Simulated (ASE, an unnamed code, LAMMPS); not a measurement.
# How settings change the result for Σ13 (111) twist boundary in Si (156 atoms), part 2 of 3

Aim: see how far forces, energy and pressure of Σ13 (111) twist boundary in Si (156 atoms) move when the settings change, and what each change costs. A setting counts as converged where the r.m.s. difference of forces stays under 1 % of the r.m.s. force.

unnamed code; Kohn-Sham DFT, PBE, PAW (set soft_2), plane waves.

The cell: 156 Si. The host structure and its lattice constant were typed by rule, without a check against the phase diagram. Only the Γ point is sampled, in a cell whose shortest periodic width is 12 Å.

So far. Step 4 (Dispersion D4): Forces differ from the reference by 21 meV/Å r.m.s., 13 % of their size; the pressure by -2.6 GPa. The program warns that the dispersion model switches parameters near this geometry, so part of the change in forces and pressure may be an artefact. Step 5 (Cutoff 350 eV): Forces differ from the reference by 0.72 meV/Å r.m.s., 0.45 % of their size, within a tolerance of 1 %; the energy by +3.9 meV/atom.

## 6. Own harder PAW set (460 eV)

Another set of potentials is tried, to see how much of the result hangs on them. Both sets freeze the same number of core electrons. Besides, the cutoff goes from 420 to 460 eV.

This step: Kohn-Sham DFT, PBE, PAW (dft set), plane waves (unnamed code).

The input, input.yaml:

```yaml
crystal:
  lattice:
    - [13.84639, 0.0, 0.0]
    - [-6.92319, 11.99132, 0.0]
    - [0.0, 0.0, 18.56474]
  atoms:
    [... the 156 atom lines of step 3 ...]
kpoints:
  mp_grid: { grid: [1, 1, 1] }
hamiltonian:
  xc: pbe
  pseudopotentials: { kind: paw, source: dft }
scf:
  occupations: { method: fermi_dirac, width: 0.05 }
output:
  forces: true
  stress: true
  populations: true
  dos:
    method: { smearing: { sigma: 0.1 } }
    de: 0.1
    projected:
      site_lists:
        Si: [Si]
        lower_grain: [0, 1, 2, 3, 4, 5, 6, 7, 8, 9, 10, 11, 12, 13, 14, 15, 16, 17, 18, 19, 20, 21, 22, 23, 24, 25, 26, 27, 28, 29, 30, 31, 32, 33, 34, 35, 36, 37, 38, 39, 40, 41, 42, 43, 44, 45, 46, 47, 48, 49, 50, 51, 52, 53, 54, 55, 56, 57, 58, 59, 60, 61, 62, 63, 64, 65, 66, 67, 68, 69, 70, 71, 72, 73, 74, 75, 76, 77]
        upper_grain: [78, 79, 80, 81, 82, 83, 84, 85, 86, 87, 88, 89, 90, 91, 92, 93, 94, 95, 96, 97, 98, 99, 100, 101, 102, 103, 104, 105, 106, 107, 108, 109, 110, 111, 112, 113, 114, 115, 116, 117, 118, 119, 120, 121, 122, 123, 124, 125, 126, 127, 128, 129, 130, 131, 132, 133, 134, 135, 136, 137, 138, 139, 140, 141, 142, 143, 144, 145, 146, 147, 148, 149, 150, 151, 152, 153, 154, 155]
  eigenvalues: true
```

The run is started by

```bash
> dft run input.yaml --threads 8 --pin off --max-ram 15872MiB --backend cpu --events-out ev --progress --plain --runs-dir out
```

Numbers of over 12 decimals in the logs are rounded to 6 here.

What it wrote:

```text
[...]
Crystal: 156 atoms, lattice volume = 3082.424 Å³
Basis set: ecut = 460 eV, 69089 PW (Γ), exchange–correlation on 200×200×270 points (8 copies of the dense FFT grid, shifted against one another)
Bands: 468, of which v1, the nominal top of the filled ones, is band 312 counted from 1 (311 counted from 0)
Symmetry: 12 space group operations
[...]
k-points: 1
[...]
SCF iter   1: F=—  HF=-99164.499986 eV  |F-HF|=—  |Δ(HF+E_count)|=         —  Δρ=4.43e-2  dr2=5.70e1  ethr=3.10e-3  ⟨swp⟩=8.0  Hψ=2594  notcnv=0  defer=41
[...]
SCF iter   8: F=—  HF=-99152.073567 eV  |F-HF|=—  |Δ(HF+E_count)|=   3.91e-6  Δρ=1.79e-6  dr2=3.62e-7  ethr=4.28e-10  ⟨swp⟩=3.0  Hψ=678  notcnv=0  defer=112
SCF iter   9: F=-99152.073567 eV  HF=-99152.073567 eV  |F-HF|=1.35e-8  |Δ(HF+E_count)|=   7.08e-8  Δρ=5.11e-7  dr2=3.02e-8  ethr=1.60e-11  ⟨swp⟩=19.0  Hψ=3196  notcnv=0
SCF 1 converged in 9 iterations: F = -99152.073567 eV  dr2 = 3.02e-8
[...]
SCF converged after 9 iterations
Free energy (F): -99152.073567 eV
[...]
Internal energy: -99151.782753 eV  (E = F + TS)
E sigma→0 (E₀):  -99151.928160 eV
Entropy (-TS):   -0.290814 eV (-1.864 meV/atom)
Fermi energy:    6.674997 eV
[...]
Σ components = -99152.073567   (vs F -99152.073567, Δ=0.00e0)
--- Forces (eV/Å), atoms counted from 1 ---
  atom   1  Si    -0.08377534    -0.09421894     0.14279517
  atom   2  Si    -0.04454285     0.01333636     0.01237689
  atom   3  Si     0.04454285    -0.01333636    -0.01237689
  atom   4  Si     0.08377534     0.09421894    -0.14279517
[...]
atom 156  Si    -0.13566276    -0.01579851    -0.02430280
  max |Σ_I F_I| component: 3.61e-16 eV/Å
--- Stress (GPa, compression-positive) ---
        0.104529       0.000000      -0.000000
        0.000000       0.104529      -0.000000
       -0.000000      -0.000000       3.125667
  P = ⅓ Tr σ = 1.1116 GPa (11.116 kbar)
--- Band table (eV) ---
[...]
--- Löwdin populations: 156 sites ---
  site symbol       q [e]
     0     Si      3.9808
     1     Si      3.9530
     2     Si      3.9530
[...]
155     Si      3.9453
  spilling = 0.010220 (of n_electrons = 624.000000)
```

Wall time 29 s (8 threads of AMD EPYC 7R43, shared host); peak memory 4.6 GiB; 3.6 min of CPU time.

Keys that differ from the reference: hamiltonian.pseudopotentials.kind = "paw" and hamiltonian.pseudopotentials.source = "dft".

Forces differ from the reference by 0.96 meV/Å r.m.s., 0.60 % of their size.

## 7. Cutoff 600 eV

The basis is enlarged, to see how much basis error the reference still holds. It goes from 420 to 600 eV.

This step: Kohn-Sham DFT, PBE, PAW (set soft_2), plane waves (unnamed code).

Edit input.yaml of step 6 so:

```diff
@@ -11,3 +11,2 @@
   xc: pbe
-  pseudopotentials: { kind: paw, source: dft }
 scf:
@@ -17,5 +16,5 @@
   stress: true
-  populations: true
+  populations: intrinsic
   dos:
-    method: { smearing: { sigma: 0.1 } }
+    method: { smearing: { sigma: 0.15 } }
     de: 0.1
@@ -27 +26,3 @@
   eigenvalues: true
+basis:
+  ecutwfc: "600 eV"
```

What it wrote:

```text
[...]
Crystal: 156 atoms, lattice volume = 3082.424 Å³
Basis set: ecut = 600 eV, 102795 PW (Γ), exchange–correlation on 240×240×300 points (8 copies of the dense FFT grid, shifted against one another)
Bands: 468, of which v1, the nominal top of the filled ones, is band 312 counted from 1 (311 counted from 0)
Symmetry: 12 space group operations
[...]
k-points: 1
[...]
SCF iter   1: F=—  HF=-99164.709533 eV  |F-HF|=—  |Δ(HF+E_count)|=         —  Δρ=2.35e-3  dr2=4.40e-1  ethr=1.77e-3  ⟨swp⟩=6.0  Hψ=2210  notcnv=0  defer=105
[...]
SCF iter   6: F=—  HF=-99164.664152 eV  |F-HF|=—  |Δ(HF+E_count)|=   1.15e-3  Δρ=3.38e-6  dr2=4.84e-7  ethr=2.28e-9  ⟨swp⟩=2.0  Hψ=778  notcnv=0  defer=107
SCF iter   7: F=-99164.664153 eV  HF=-99164.664153 eV  |F-HF|=1.35e-8  |Δ(HF+E_count)|=   5.44e-7  Δρ=7.07e-7  dr2=2.50e-8  ethr=1.60e-11  ⟨swp⟩=13.0  Hψ=3061  notcnv=0
SCF 1 converged in 7 iterations: F = -99164.664153 eV  dr2 = 2.50e-8
[...]
SCF converged after 7 iterations
Free energy (F): -99164.664153 eV
[...]
Internal energy: -99164.373001 eV  (E = F + TS)
E sigma→0 (E₀):  -99164.518577 eV
Entropy (-TS):   -0.291152 eV (-1.866 meV/atom)
Fermi energy:    6.662586 eV
[...]
Σ components = -99164.664153   (vs F -99164.664153, Δ=0.00e0)
--- Forces (eV/Å), atoms counted from 1 ---
  atom   1  Si    -0.08402011    -0.09433524     0.14427111
  atom   2  Si    -0.04571054     0.01289386     0.01131379
  atom   3  Si     0.04571054    -0.01289386    -0.01131379
  atom   4  Si     0.08402011     0.09433524    -0.14427111
[...]
atom 156  Si    -0.13626003    -0.01586716    -0.02520231
  max |Σ_I F_I| component: 9.16e-16 eV/Å
--- Stress (GPa, compression-positive) ---
        0.104637       0.000000      -0.000000
        0.000000       0.104637      -0.000000
       -0.000000      -0.000000       3.124135
  P = ⅓ Tr σ = 1.1111 GPa (11.111 kbar)
--- Band table (eV) ---
[...]
--- intrinsic populations: 156 sites ---
  site symbol       q [e]
     0     Si      4.0219
     1     Si      3.9919
     2     Si      3.9919
[...]
155     Si      3.9840
  spilling = 0.000000 (of n_electrons = 624.000000)
```

Wall time 38 s (8 threads); peak memory 6.5 GiB.

Forces differ from the reference by 0.055 meV/Å r.m.s., 0.034 % of their size, well within a tolerance of 1 %; the energy by -0.22 meV/atom. It took 38 s and 7 cycles; the reference's time can't be set against it, since the two runs asked for unlike analyses.

## 8. A changed input

The input is spoilt on purpose; the run shows how that looks.

input.yaml, the sections that differ from step 7:

```yaml
kpoints:
  mp_grid: { grid: [0, 1, 1] }
scf:
  occupations: { method: fermi_dirac, width: 0.05 }
  max_iter: 100
output:
  forces: true
# crystal, hamiltonian: as in step 7
# basis: removed
```

What it wrote:

```text
Error: invalid value for `kpoints.mp_grid.grid`: each dimension must be in 1..=255
```

The job ended after 0.06 s (8 threads; peak memory 0.091 GiB).

The run ended with an error.

The program's message: “Error: invalid value for `kpoints.mp_grid.grid`: each dimension must be in 1..=255”

The fault in the input: a zero in the k-mesh (kpoints.mp_grid.grid = [0, 1, 1]). The fix is to set kpoints.mp_grid.grid back to [1, 1, 1].

## 9. Other settings

Changed here: crystal.symmetry.detect = false, scf.mixing.algorithm = "anderson", scf.mixing.beta = 0.7 and total_charge = 1.

The input, input.yaml:

```yaml
crystal:
  lattice:
    - [13.84639, 0.0, 0.0]
    - [-6.92319, 11.99132, 0.0]
    - [0.0, 0.0, 18.56474]
  atoms:
    [... the 156 atom lines of step 3 ...]
  symmetry: { detect: false }
kpoints:
  mp_grid: { grid: [1, 1, 1] }
hamiltonian:
  xc: pbe
scf:
  occupations: { method: fermi_dirac, width: 0.05 }
  mixing: { algorithm: anderson, beta: 0.7 }
output:
  forces: true
  stress: true
  populations: true
  dos:
    method: { smearing: { sigma: 0.15 } }
    de: 0.1
    projected:
      site_lists:
        Si: [Si]
        lower_grain: [0, 1, 2, 3, 4, 5, 6, 7, 8, 9, 10, 11, 12, 13, 14, 15, 16, 17, 18, 19, 20, 21, 22, 23, 24, 25, 26, 27, 28, 29, 30, 31, 32, 33, 34, 35, 36, 37, 38, 39, 40, 41, 42, 43, 44, 45, 46, 47, 48, 49, 50, 51, 52, 53, 54, 55, 56, 57, 58, 59, 60, 61, 62, 63, 64, 65, 66, 67, 68, 69, 70, 71, 72, 73, 74, 75, 76, 77]
        upper_grain: [78, 79, 80, 81, 82, 83, 84, 85, 86, 87, 88, 89, 90, 91, 92, 93, 94, 95, 96, 97, 98, 99, 100, 101, 102, 103, 104, 105, 106, 107, 108, 109, 110, 111, 112, 113, 114, 115, 116, 117, 118, 119, 120, 121, 122, 123, 124, 125, 126, 127, 128, 129, 130, 131, 132, 133, 134, 135, 136, 137, 138, 139, 140, 141, 142, 143, 144, 145, 146, 147, 148, 149, 150, 151, 152, 153, 154, 155]
  eigenvalues: true
total_charge: 1
```

What it wrote:

```text
[...]
Crystal: 156 atoms, lattice volume = 3082.424 Å³
Basis set: ecut = 420 eV, 60225 PW (Γ), exchange–correlation on 192×192×250 points (8 copies of the dense FFT grid, shifted against one another)
Bands: 468, of which v1, the nominal top of the filled ones, is band 312 counted from 1 (311 counted from 0)
Symmetry: 1 space group operations
k-points: 1
[...]
SCF iter   1: F=—  HF=-99171.321745 eV  |F-HF|=—  |Δ(HF+E_count)|=         —  Δρ=2.28e-3  dr2=4.39e-1  ethr=1.77e-3  ⟨swp⟩=6.0  Hψ=2159  notcnv=0  defer=83
[...]
SCF iter  10: F=—  HF=-99171.271765 eV  |F-HF|=—  |Δ(HF+E_count)|=   1.48e-7  Δρ=1.62e-6  dr2=2.57e-7  ethr=1.61e-11  ⟨swp⟩=15.0  Hψ=2729  notcnv=0  κ⁻¹=1.0e-4(r=7)
SCF iter  11: F=-99171.271765 eV  HF=-99171.271765 eV  |F-HF|=6.40e-8  |Δ(HF+E_count)|=   4.50e-8  Δρ=6.41e-7  dr2=8.15e-8  ethr=1.61e-11  ⟨swp⟩=2.0  Hψ=1261  notcnv=0
SCF 1 converged in 11 iterations: F = -99171.271765 eV  dr2 = 8.15e-8
[...]
SCF converged after 11 iterations
Stability not checked: this state was not tested for a lower state beside it, because the mixer in use, unlike msr1, does not test its closes by its own steps (another_mixer; see scf.mixing.algorithm and scf.lower_state_search)
Free energy (F): -99171.271765 eV
[...]
Internal energy: -99170.961513 eV  (E = F + TS)
E sigma→0 (E₀):  -99171.116639 eV
Entropy (-TS):   -0.310252 eV (-1.989 meV/atom)
Fermi energy:    6.622968 eV
[...]
Σ components = -99171.271765   (vs F -99171.271765, Δ=0.00e0)
--- Forces (eV/Å), atoms counted from 1 ---
  atom   1  Si    -0.09336611    -0.09865104     0.14093075
  atom   2  Si    -0.04212959     0.01537939     0.01797227
  atom   3  Si     0.04269534    -0.01477444    -0.01891785
  atom   4  Si     0.09148648     0.09836732    -0.14218878
[...]
atom 156  Si    -0.11757961     0.00264540    -0.01191016
  max |Σ_I F_I| component: 8.49e-6 eV/Å
--- Stress (GPa, compression-positive) ---
        0.308174       0.000076      -0.000012
        0.000076       0.308347       0.000013
       -0.000012       0.000013       3.077659
  P = ⅓ Tr σ = 1.2314 GPa (12.314 kbar)
--- Band table (eV) ---
[...]
--- Löwdin populations: 156 sites ---
  site symbol       q [e]
     0     Si      3.9740
     1     Si      3.9473
     2     Si      3.9473
[...]
155     Si      3.9384
  spilling = 0.010528 (of n_electrons = 623.000000)
```

Elapsed: 29 s, on 8 threads; peak memory 4 GiB.

Forces differ from the reference by 14 meV/Å r.m.s., 8.6 % of their size.

## 10. All settings compared

Differences are against the plane-wave reference (Kohn-Sham DFT, PBE, PAW (set soft_2), plane waves), whose r.m.s. force component is 0.160 eV/Å. Energies are set beside the reference only for runs with its functional, potentials and electron count. The program adds a Pulay correction for the finite basis to its stress, so pressure follows the cutoff otherwise than in a code without one. Times are for 8 threads of AMD EPYC 7R43, shared host. The reference's time includes grids, which some other runs skip.

```csv
run,"Δ force, r.m.s. (meV/Å)",share of r.m.s. force (%),Δ energy (meV/atom),Δ pressure (GPa),cycles,time,host memory (GiB)
reference,-,-,-,-,7,27 s,4.0
dispersion D4 ‡,20.7,13.0,-,-2.56,7,25 s,4.0
cutoff 350 eV,0.722,0.453,3.90,0.0173,7,20 s,3.3
own harder PAW set (460 eV),0.961,0.603,-,-0.0016,9,29 s,4.6
cutoff 600 eV,0.055,0.0343,-0.224,-0.0021,7,38 s,6.5
"crystal.symmetry.detect = false, scf.mixing.algorithm = "anderson", scf.mixing.beta = 0.7 and total_charge = 1",13.7,8.59,-,-,11,29 s,4.0
```

‡ The program warns that the dispersion model switches parameters near this geometry, so part of these differences may be an artefact.

## 11. The reference in detail

With the settings judged, the reference run is read for its physics.

Neighbours are counted within 2.68 Å (Si-Si).

Length of the force by element and coordination:

```csv
element,coordination,atoms,mean length of the force (eV/Å),spread,least,most
Si,all,156,0.230,0.153,0.0361,0.628
Si,3,12,0.628,0,0.628,0.628
Si,4,144,0.197,0.105,0.0361,0.485
```

The mean of these charges, 0.042 e, is only the charge that the projection spills.

Löwdin charges by element and coordination (they lack the spilled electrons, 0.042 e an atom on average):

```csv
element,coordination,atoms,mean charge (e),spread,least,most
Si,all,156,0.0424,0.0114,0.0202,0.0568
Si,3,12,0.0339,0,0.0339,0.0339
Si,4,144,0.0431,0.0116,0.0202,0.0568
```

By region:

```csv
region,atoms,mean length of the force (eV/Å)
lower grain,78,0.23
upper grain,78,0.23
```

Density of states as counts of states in windows of 0.5 eV (from the Fermi level), total and the larger projections:

```csv
from (eV),to (eV),total,Si p,lower grain,upper grain,Si s
-10,-9.5,39.2,12.0,19.5,19.5,27.0
-9.5,-9,18.0,5.9,9.0,9.0,12.1
-9,-8.5,20.6,7.1,10.3,10.3,13.4
-8.5,-8,12.0,5.0,6.0,6.0,6.9
-8,-7.5,21.3,9.6,10.6,10.6,11.6
-7.5,-7,27.0,15.6,13.4,13.4,11.1
-7,-6.5,24.6,13.4,12.2,12.2,11.0
-6.5,-6,14.6,7.6,7.2,7.2,6.9
-6,-5.5,23.2,12.7,11.5,11.5,10.3
-5.5,-5,14.9,9.8,7.4,7.4,5.0
-5,-4.5,23.0,17.7,11.4,11.4,5.1
-4.5,-4,37.3,32.7,18.5,18.5,4.3
-4,-3.5,51.0,47.0,25.3,25.3,3.5
-3.5,-3,43.4,38.7,21.5,21.5,4.2
-3,-2.5,45.1,42.9,22.3,22.3,1.7
-2.5,-2,54.6,51.6,26.9,26.9,2.2
-2,-1.5,28.7,27.1,14.1,14.1,1.1
-1.5,-1,32.3,30.7,15.8,15.8,1.0
-1,-0.5,14.5,13.6,7.0,7.0,0.4
-0.5,0,12.8,9.8,6.0,6.0,2.3
0,0.5,17.4,12.3,8.1,8.1,3.9
0.5,1,12.3,7.8,5.4,5.4,3.0
1,1.5,28.4,17.1,12.6,12.6,8.0
1.5,2,37.9,22.4,16.0,16.0,9.6
2,2.5,65.8,37.5,25.7,25.7,13.9
2.5,3,64.4,41.2,25.4,25.4,9.7
```

The curve was stored every 0.100 eV, coarse against its broadening of 0.08 eV, so these counts are rough.

Between -13 and -10 eV lie 66 more states.

The levels nearest the highest filled one (over half full), pooled over k-points and spins:

```csv
level less the highest filled one (eV),occupation
-0.241,2.00
-0.0073,1.83
-0.0073,1.83
-0.002,1.81
-0.002,1.81
0,1.80
0.182,0.391
0.211,0.239
0.211,0.239
0.346,0.018
0.358,0.014
0.358,0.014
```

Planar average of the electrostatic potential energy along the normal, with the Fermi level as zero, after a running mean with a triangular window 4 Å wide at its base:

```csv
height (Å),potential energy (eV)
0.0,-4.87
0.6,-5.24
1.0,-6.00
1.6,-6.41
2.1,-5.84
2.7,-4.46
3.1,-3.87
3.7,-4.47
4.2,-5.52
4.8,-6.29
5.2,-5.87
5.8,-4.53
6.4,-3.86
6.8,-4.41
7.4,-5.79
7.9,-6.39
8.5,-6.04
8.9,-5.28
9.5,-4.86
10.0,-5.36
10.5,-6.29
11.0,-6.36
11.6,-5.34
12.0,-4.31
12.6,-3.91
13.2,-4.99
13.7,-5.95
14.3,-6.18
14.7,-5.41
15.3,-4.11
15.7,-3.89
16.3,-4.92
16.8,-5.93
17.4,-6.41
17.8,-5.92
18.4,-4.98
```

Electrostatic potential energy in the ca plane at fractional y = 0.113, with atoms of Si within 0.2 Å of it. With pseudopotentials it is smooth inside the atoms' cores, unlike the true potential.

Ten even steps from '0' (-44 eV) to '9' (10 eV), each cell a mean:
```
99999999996213784115899985002772005999999999
99999999985001772003899997436886347999999999
99999999998546887447999987789999999999998778
88778999999999999987789721379999999999985115
87314899999999999961158600179999999999983003
87425899999999999963368864689999999999997557
99888999999989999887889999999999988999998899
99999999999878998778999999999999887899877899
99999999998888999888999999999999988899988899
99888999999999999988899876799999999999998668
87314899999999999862258720389999999999985115
86001699999999999830038853589999999999997437
98535899999999999974469988999999987899888889
99987789987899999999999999999999621378411589
99861148841269999999999999999998500177200389
99850038720059999999999999999999854688634799
99986679975689999999999998789998888999999999
99999999999889999999999984368974479999999999
99999999998878998788999985468985478999999999
99999999998878998788999998889998888999988999
99877899877889999999999999999999877899877899
99742589743689999999999999999999988899988889
99865789865799999999999999889999889999999999
99998999998888998789999997326885237999999999
```
Columns run along c (18.6 Å; values clipped at the 3rd and 97th percentile), rows up along a (13.8 Å). Atoms in or near the plane, at fractional coordinates: Si at (0.27, 0.94), Si at (0.40, 0.94), Si at (0.45, 0.53), Si at (0.07, 0.53), Si at (0.77, 0.40), Si at (0.90, 0.40), Si at (0.95, 0.82), Si at (0.57, 0.82).

(Continued in part 3 of 3.)

[Logs are printed without paths, hosts, clocks, repeated set-up lines and the standing remarks that a program may print on its own settings, such as how far it seeks lower states.]

[Hosts, paths, dates, database ids (printed as entryN), source tags and the programs' standing remarks are cut or masked in the printed files.]
